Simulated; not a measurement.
The system is Ta(100).

The cell holds 15 atoms: 15 Ta. Cell: a = 3.310 Å, b = 3.310 Å, c = 41.170 Å, α = 90.0°, β = 90.0°, γ = 90.0°. Vacuum lies along c.

```xyz
15
Lattice="3.3100 0.0000 0.0000 0.0000 3.3100 0.0000 0.0000 0.0000 41.1700" Properties=species:S:1:pos:R:3
Ta    0.0000    0.0000    9.1351
Ta    1.6550    1.6550   10.5948
Ta    0.0000    0.0000   12.2563
Ta    1.6550    1.6550   13.9650
Ta    0.0000    0.0000   15.6200
Ta    1.6550    1.6550   17.2750
Ta    0.0000    0.0000   18.9300
Ta    1.6550    1.6550   20.5850
Ta    0.0000    0.0000   22.2400
Ta    1.6550    1.6550   23.8950
Ta    0.0000    0.0000   25.5500
Ta    1.6550    1.6550   27.2050
Ta    0.0000    0.0000   28.9137
Ta    1.6550    1.6550   30.5752
Ta    0.0000    0.0000   32.0349
```

Computed with an electronic-structure code: plane-wave DFT, PBE, built-in PAW. Settings: cutoff 420 eV, 12×12×1 k-mesh, Fermi-Dirac occupations, smearing width 0.05 eV, surface Ta(100), 15 layers, PAW set soft 2. The in-plane lattice is held at a typed value, so part of the relaxation answers the strain against the functional's own lattice constant. Image-potential states are missing at this level, since the potential falls off too fast in the vacuum.

Q: Predict the density of states against energy.

An odd count of 195 valence electrons without spin polarisation leaves states at the Fermi level. Distinct peaks of the density of states stand at -1.65, -1.55, -1.45, -1.32 and -0.18 eV; the one at -1.55 eV is strongest.

The density of states has structure finer than the step of the table below, so its rows give means over 0.25 eV, whole bins alone (the curve runs from -8 to 2 eV). Peaks (eV: height): -3.180: 20.4, -1.650: 27.2, -1.550: 35.4, -1.450: 32.2, -1.320: 32.0, -1.220: 25.4, -0.180: 28.6.

Density of states against energy, zero at the Fermi level; means over each step:

| energy (eV) | density of states (states/eV a cell) |
| --- | --- |
| -7.75 | 0.139 |
| -7.50 | 0.498 |
| -7.25 | 0.690 |
| -7.00 | 0.958 |
| -6.75 | 1.04 |
| -6.50 | 1.38 |
| -6.25 | 1.44 |
| -6.00 | 1.71 |
| -5.75 | 2.00 |
| -5.50 | 2.12 |
| -5.25 | 2.64 |
| -5.00 | 3.08 |
| -4.75 | 3.52 |
| -4.50 | 5.43 |
| -4.25 | 8.63 |
| -4.00 | 8.27 |
| -3.75 | 10.5 |
| -3.50 | 12.1 |
| -3.25 | 14.2 |
| -3.00 | 15.5 |
| -2.75 | 15.3 |
| -2.50 | 10.4 |
| -2.25 | 7.28 |
| -2.00 | 7.69 |
| -1.75 | 13.4 |
| -1.50 | 27.6 |
| -1.25 | 24.4 |
| -1.00 | 22.5 |
| -0.75 | 20.4 |
| -0.50 | 23.3 |
| -0.25 | 23.5 |
| 0.00 | 17.3 |
| 0.25 | 15.2 |
| 0.50 | 14.3 |
| 0.75 | 12.8 |
| 1.00 | 10.0 |
| 1.25 | 6.59 |
| 1.50 | 7.04 |
| 1.75 | 6.80 |

Wall times in the study that this comes from, which may hold more runs than are used here (Ta, 15 atoms, k-mesh 12×12×1, cutoff 420 eV), all on 4 threads of Arm Neoverse V2, shared host:

| run | level | runs | wall time |
| --- | --- | --- | --- |
| relaxation of atoms | PBE | 1 | 3.9 min |
| SCF, bands and DOS | PBE | 1 | 4.5 min |
| SCF and bands | PBE, spin-orbit | 2 | 29 to 35 min each |
| SCF, bands and DOS (altered settings) | PBE | 1 | 19 min |

[Logs are printed without paths, hosts, clocks, repeated set-up lines and the standing remarks that a program may print on its own settings, such as how far it seeks lower states.]

[Hosts, paths, dates, database ids (printed as entryN), source tags and the programs' standing remarks are cut or masked in the printed files.]

[Maps of the electrostatic potential energy from the program leave out the sawtooth potential of an applied field or a dipole correction, so their vacuum need not be flat; planar profiles and work functions include it.]
